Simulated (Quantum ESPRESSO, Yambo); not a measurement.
# A GW chain in Yambo: ZrSeS (2H monolayer (Janus)), part 3 of 3

How does a plane-wave GW calculation on ZrSeS (2H monolayer (Janus)) run from the first input to the gap?

Quantum ESPRESSO 7.5 and Yambo 5.3.0; PBE and many-body steps on it, plane waves. Known limits of the many-body steps: not at the basis limit; no spin-orbit coupling.

So far. Step 3 (Bands along the symmetry lines): The gap is 0.897 eV, −0.030 eV from the run before at this level. Step 4 (Empty states on the mesh, 6×6×1 mesh, 265 bands): On this mesh the gap is 1.002 eV. The earlier step found 0.928 eV, so this mesh misses an edge.

## Step 6: Screening and self-energy, 6×6×1 mesh, 265 bands, screening to 136.1 eV

Now the one-shot GW correction: screening in the RPA, then the self-energy of the levels asked for.

This step: G0W0 on PBE, plane waves, norm-conserving pseudopotentials.

Contents of gw3.in:

```
HF_and_locXC
gw0
dyson
ppa
em1d
rim_cut
rim_w
RandQpts= 3000000
RandGvec= 100 RL
CUTGeo= "slab z"
RandGvecW= 9 RL
EXXRLvcs= 104 Ry
VXCRLvcs= 416 Ry
Chimod= "HARTREE"
% BndsRnXp
 1 | 265 |
%
NGsBlkXp= 10 Ry
% LongDrXp
 1 | 1 | 0 |
%
% GbndRnge
 1 | 265 |
%
DysSolver= "n"
ExtendOut
PPAPntXp= 27.21138 eV
% QPkrange
 5 | 5 | 20 | 23 |
 3 | 3 | 20 | 23 |
 1 | 1 | 20 | 23 |
%
```

On the command line:

```
> OMP_NUM_THREADS=1 mpirun -n 4 yambo -F gw3.in -J gw3 -C gw3 > gw3.log
```

Log:

```text
 Yambo, version 5.3.0

 [02] CORE Variables Setup
 =========================

  [... cell, symmetries and grids as in the set-up ...]

  [02.05] Energies & Occupations
  ==============================

  [X] === General ===
  [X] Electronic Temperature                        :  0.000000  0.000000 [eV K]
  [X] Bosonic    Temperature                        :  0.000000  0.000000 [eV K]
  [X] Finite Temperature mode                       : no
  [X] El. density                                   :  0.22871E+24 [cm-3]
  [X] Fermi Level                                   : -0.856256 [eV]

  [X] === Gaps and Widths ===
  [X] Conduction Band Min                           :  1.001557 [eV]
  [X] Valence Band Max                              :  0.000000 [eV]
  [X] Filled Bands                                  :  21
  [X] Empty Bands                                   :   22  265
  [X] Direct Gap                                    :  1.179568 [eV]
  [X] Direct Gap localized at k                     :   5
  [X] Indirect Gap                                  :  1.001557 [eV]
  [X] Indirect Gap between kpts                     :   5   3
  [X] Last valence band width                       :  0.505533 [eV]
  [X] 1st conduction band width                     :  1.338246 [eV]

 [03] Transferred momenta grid and indexing
 ==========================================

 IBZ Q-points                                      :   7
 BZ  Q-points                                      :   36

 K/Q-points units:
 rlu = crystal or reduced units; cc = cartesian coordinates; iku = interal k-units

 Q [1]          [rlu]:  0.000000  0.000000  0.000000
 Q [2]          [rlu]: -0.11786E-16  0.16667       0.0000
 Q [3]          [rlu]: -0.23571E-16  0.33333       0.0000
 Q [4]          [rlu]:  0.35357E-16 -0.50000       0.0000
 Q [5]          [rlu]:  0.166667  0.166667  0.000000
 Q [6]          [rlu]:  0.166667  0.333333  0.000000
 Q [7]          [rlu]:  0.333333  0.333333  0.000000

 [04] Coloumb potential Random Integration (RIM)
 ===============================================

 Performing RIM of v_slab

  [04.01] RIM initialization
  ==========================

  * Diagonal components only detected *

  8 x (sBL volume)        :  0.044481 [a.u.]
  sBZ random points       :  3000000
  Points outside the sBZ  :  24001124
  RL volume               :  0.200163 [a.u.]
  Integrated volume       :  0.200154 [a.u.]

  [04.02] RIM integrals
  =====================

  Gamma point sphere radius             :  0.041272 [a.u.]
  Points outside the sphere             :  2398760
  [Int_sBZ(q=0) 1/q^2]*(Vol_sBZ)^(-1/3) =:  7.561399
                                 should be <:  7.795600

  Summary of Coulomb integrals for non-metallic bands |Q|[au] RIM/Bare

  Q [1] 0.100000E-4 0.969957 * Q [2] 0.175770 1.032883
  Q [5] 0.304443 1.033579 * Q [3] 0.351540 1.028842
  Q [6] 0.465044 1.018896 * Q [4] 0.527310 1.015298
  Q [7] 0.608885 1.011415
  Non-periodic chartesian directions : none
  Optical renormalization            :  30.23562 [au]
  Polarizability dimension           : length

 [05] Coloumb potential CutOffslab
 =================================

 Cut directionsZ
 Slab Cutoff:Z
 Symmetry test passed : yes

 [06] Dipoles
 ============

  [06.01] Setup: observables and procedures
  =========================================

  [WARNING] [x,Vnl] slows the Dipoles computation. To neglect it rename the ns.kb_pp file

 [07] Dynamic Dielectric Matrix (PPA)
 ====================================

 [WR./gw3//ndb.pp]---------------------------------------------------------------
  Brillouin Zone Q/K grids (IBZ/BZ)                :    7   36    7   36
  RL vectors                                       :  26041 [WF]
  Coulomb cutoff potential                         : slab z
  Electronic Temperature                           :  0.000000 [K]
  Bosonic    Temperature                           :  0.000000 [K]
  PPA    diel. fun.  energies                      : Perdew, Burke & Ernzerhof(X)+Perdew, Burke & Ernzerhof(C)
  wavefunctions                                    : Perdew, Burke & Ernzerhof(X)+Perdew, Burke & Ernzerhof(C)
  Global Gauge                                     : length
  X matrix size                                    :   679
  X band range                                     :    1  265
  X e/h energy range                               : -1.000000 -1.000000 [eV]
  X Time ordering                                  : R
  X Hxc Kernel                                     : HARTREE
  X Drude frequency                                :  0.000000  0.000000
  X poles                                          :  100.0000 [o/o]
  RL vectors in the sum                            :  26041
  [r,Vnl] included                                 : yes
  Field direction                                  :  0.707107E-5  0.707107E-5   0.00000
  BZ energy Double Grid                            : no
  BZ energy DbGd points                            : 0
  BZ Q point size factor                           : -1.000000
  X Optical Averaged directions                    : none

 [08] Local Exchange-Correlation + Non-Local Fock
 ================================================

 [VXC] Plane waves :  177797
 [EXS] Plane waves :  22287

 QP @ state[ 1 ] K range:  1  1
 QP @ state[ 1 ] b range:  20  23
 QP @ state[ 2 ] K range:  3  3
 QP @ state[ 2 ] b range:  20  23
 QP @ state[ 3 ] K range:   5   5
 QP @ state[ 3 ] b range:  20  23

 [xc] Functional : Perdew, Burke & Ernzerhof(X)+Perdew, Burke & Ernzerhof(C)
 [xc] LIBXC used to calculate xc functional
  PP Number of Atomic Species                      :  3
  NLCC RL compoments                               :  177797
  PP Number of Atomic Species                      :  3
  NLCC RL compoments                               :  177797

 [xc] E_xc :  -33.43039 [Ha]
      E_xc :  -66.86079 [Ry]

  Local XC kind (lXC) : Perdew, Burke & Ernzerhof(X)+Perdew, Burke & Ernzerhof(C)
  Non-Local XC kind (nlXC) : Hartree-Fock

  Corrections @ K [1] :  [eV]
 <20|nlXC|20> = -16.05359 -0.15250E-16 <20|lXC|20> = -14.44748 -0.37763E-15
 <21|nlXC|21> = -16.05361 -0.19172E-17 <21|lXC|21> = -14.44748  0.56645E-15
 <22|nlXC|22> = -7.821665  0.29852E-18 <22|lXC|22> = -13.22246  0.94408E-16
 <23|nlXC|23> = -9.999861  0.20607E-18 <23|lXC|23> = -14.69103  0.47204E-16

  Corrections @ K [3] :  [eV]
 <20|nlXC|20> = -16.14080  0.81648E-17 <20|lXC|20> = -14.08347  0.18882E-15
 <21|nlXC|21> = -15.97616  0.94778E-17 <21|lXC|21> = -13.32760 -0.56645E-15
 <22|nlXC|22> = -7.826775 -0.72235E-18 <22|lXC|22> = -12.45355 -0.47204E-16
 <23|nlXC|23> = -8.944869 -0.13733E-17 <23|lXC|23> = -14.85215  0.000000

  Corrections @ K [5] :  [eV]
 <20|nlXC|20> = -15.89434 -0.16023E-16 <20|lXC|20> = -13.59257  0.18882E-15
 <21|nlXC|21> = -16.05312 -0.94873E-17 <21|lXC|21> = -13.56252  0.23602E-16
 <22|nlXC|22> = -8.203756  0.21039E-17 <22|lXC|22> = -13.05180  0.94408E-16
 <23|nlXC|23> = -8.438253 -0.31155E-19 <23|lXC|23> = -13.73465 -0.28323E-15

 [09] Dyson equation: Newton solver
 ==================================

  [09.01] RIM-W interpolation
  ===========================

  [WARNING] RIM-W works only for 2D semiconductors with slab cutoff
  Found compatible q grid: 2D
  q_min[ 1 ]:  0.16667      0.15186E-12   0.0000     [rlu]
   0.166667  0.083333  0.000000 [iku]
  q_min[ 2 ]:  0.11786E-16  0.16667       0.0000     [rlu]
  -0.10573E-10  0.16667       0.0000     [iku]
  G-vectors :   9
  G-vectors loaded:   63
  Number of interpolated frequencies:  2

  Evaluating coefficients q = 0
  Evaluating coefficients q = 0

  [09.02] RIM-W integrals
  =======================

  8 x (sBL volume)        :  0.044481 [a.u.]
  sBZ random points       :  3000000
  Points outside the sBZ  :  24001124
  RL volume               :  0.200163 [a.u.]
  Integrated volume       :  0.200154 [a.u.]

  [09.03] RIM integrals
  =====================

  Comparison between head Wc = W - v averages: < Wc > [au] RIM-W/RIM

   < -Wc [Q = 1] > 0.334551E-1 0.403303E-4 * < -Wc [Q = 2] > 0.005027 0.004844
   < -Wc [Q = 3] > 0.914768E-3 0.897161E-3 * < -Wc [Q = 4] > 0.313934E-3 0.310577E-3
   < -Wc [Q = 5] > 0.001326 0.001295 * < -Wc [Q = 6] > 0.442567E-3 0.437621E-3
   < -Wc [Q = 7] > 0.215553E-3 0.214268E-3

  Comparison between head Wc = W - v averages: < Wc > [au] RIM-W/RIM

   < -Wc [G = 1,G`=0] > 0.334551E-1 0.403303E-4 * < -Wc [G = 2,G`=0] >-0.002169 0.000000
   < -Wc [G = 3,G`=0] >-0.002169 0.000000 * < -Wc [G = 4,G`=0] > 0.179464E-4  0.00000
   < -Wc [G = 5,G`=0] > 0.179430E-4  0.00000 * < -Wc [G = 6,G`=0] > 0.139190E-3  0.00000
   < -Wc [G = 7,G`=0] > 0.139195E-3  0.00000 * < -Wc [G = 8,G`=0] >-0.287402E-4  0.00000
   < -Wc [G = 9,G`=0] >-0.287413E-4  0.00000

 [10] G0W0 (W PPA)
 =================

 [  GW  ] Bands range     :    1  265
 [GW/PPA] G damping       :  0.100000 [eV]

 QP @ state[ 1 ] K range:  1  1
 QP @ state[ 1 ] b range:  20  23
 QP @ state[ 2 ] K range:  3  3
 QP @ state[ 2 ] b range:  20  23
 QP @ state[ 3 ] K range:   5   5
 QP @ state[ 3 ] b range:  20  23

  Sc/G bands                                       :    1  265
  Sc/G damping                                     :  0.100000 ev
  Sc bands terminator                              : no
  Sx RL components                                 :  22287

  QP @ state[ 1 ] K range                          :  1  1
  QP @ state[ 1 ] b range                          :  20  23
  QP @ state[ 2 ] K range                          :  3  3
  QP @ state[ 2 ] b range                          :  20  23
  QP @ state[ 3 ] K range                          :   5   5
  QP @ state[ 3 ] b range                          :  20  23
  GF energies kind                                 : Perdew, Burke & Ernzerhof(X)+Perdew, Burke & Ernzerhof(C)
  GF WF`s kind                                     : Perdew, Burke & Ernzerhof(X)+Perdew, Burke & Ernzerhof(C)
  Xs energies kind                                 : Perdew, Burke & Ernzerhof(X)+Perdew, Burke & Ernzerhof(C)
  Xs WF`s kind                                     : Perdew, Burke & Ernzerhof(X)+Perdew, Burke & Ernzerhof(C)

 [14] Game Over & Game summary
```

Numbers from this step:

```
G0W0 gap on the points computed              : 2.198 eV
starting gap on the mesh                     : 1.002 eV
k of the valence top                         : 0, 0, 0
k of the conduction bottom                   : 0, 0.3333, 0
least direct G0W0 gap on the computed points : 2.587 eV
Z at the valence top                         : 0.7528
Z at the conduction bottom                   : 0.7582
```

The gap on the mesh goes from 1.00 eV to 2.20 eV, a correction of +1.20 eV. The start differs from the 0.93 eV found before because the two sample other k points.

Limits: finite bands, cutoff and mesh; no spin-orbit coupling. v1 is the top filled band, c1 the lowest empty one. Levels before and after the correction, in eV, zero at the valence-band top of each column:

```
           conduction bottom  valence top
Kohn-Sham               1.00         0.00
     G0W0               2.20         0.00
```

```
                    level  energy (eV)
Kohn-Sham         Γ v2-v1       -0.114
Kohn-Sham            Γ c1        2.340
Kohn-Sham            Γ c2        3.697
Kohn-Sham  (0 0.333 0) v2       -0.403
Kohn-Sham  (0 0.333 0) v1       -0.247
Kohn-Sham  (0 0.333 0) c1        1.002
Kohn-Sham  (0 0.333 0) c2        3.644
     G0W0         Γ v2-v1        0.000
     G0W0            Γ c1        3.692
     G0W0            Γ c2        5.126
     G0W0  (0 0.333 0) v2       -0.402
     G0W0  (0 0.333 0) v1       -0.418
     G0W0  (0 0.333 0) c1        2.198
     G0W0  (0 0.333 0) c2        5.146
```

## Step 7: Where the time went

Times are wall times on the hardware named with each run, good to a factor of about two.

```
                          step    time  memory (GiB)
                  ground state    30 s          0.84
bands along the symmetry lines    16 s          0.65
      empty states on the mesh   2 min           2.3
```

## Step 8: Outcome

```json
{"PBE gap": "0.90 eV, indirect", "G0W0 gap on the mesh": "2.20 eV", "G0W0 gap over the zone (rigid shift)": "2.09 eV", "GW settings": "6×6×1 mesh, 265 bands, screening to 136.1 eV, Godby-Needs plasmon pole", "known limits": "not at the basis limit; no spin-orbit coupling"}
```

What this shows: G0W0 moves the gap on the mesh from 1.00 eV to 2.20 eV (+1.20 eV), with Z of 0.75 and 0.76 at the edges. The mesh misses the band edges by 0.10 eV in all; a rigid shift gives 2.09 eV for the zone. Only 3 of the mesh's irreducible points were corrected, so a valley elsewhere could overtake. The dearest step here is «screening and self-energy». Bands and cutoff are finite, so the gap is not at the basis limit. The miss can reach some tenths of an eV and take either sign; the mesh is an error of its own. In the G0W0 run levels were corrected at 3 k points alone, so a gap called «on the mesh» is the least over those, and an edge elsewhere would be missed. A denser mesh or path gives a starting gap of 0.90 eV: the GW mesh misses a band edge, so its gaps are not the fundamental one. The many-body steps are scalar-relativistic: spin-orbit coupling is not in them.

[Paths, hosts, dates, memory and timing lines, banners, echoed tables and standing remarks are left out of the program output.]

[Logs are printed without paths, hosts, clocks, repeated set-up lines and the standing remarks that a program may print on its own settings, such as how far it seeks lower states.]

[Runs of the session that timed out or met a known fault of the program may be left out.]

[Hosts, paths, dates, database ids (printed as entryN), source tags and the programs' standing remarks are cut or masked in the printed files.]
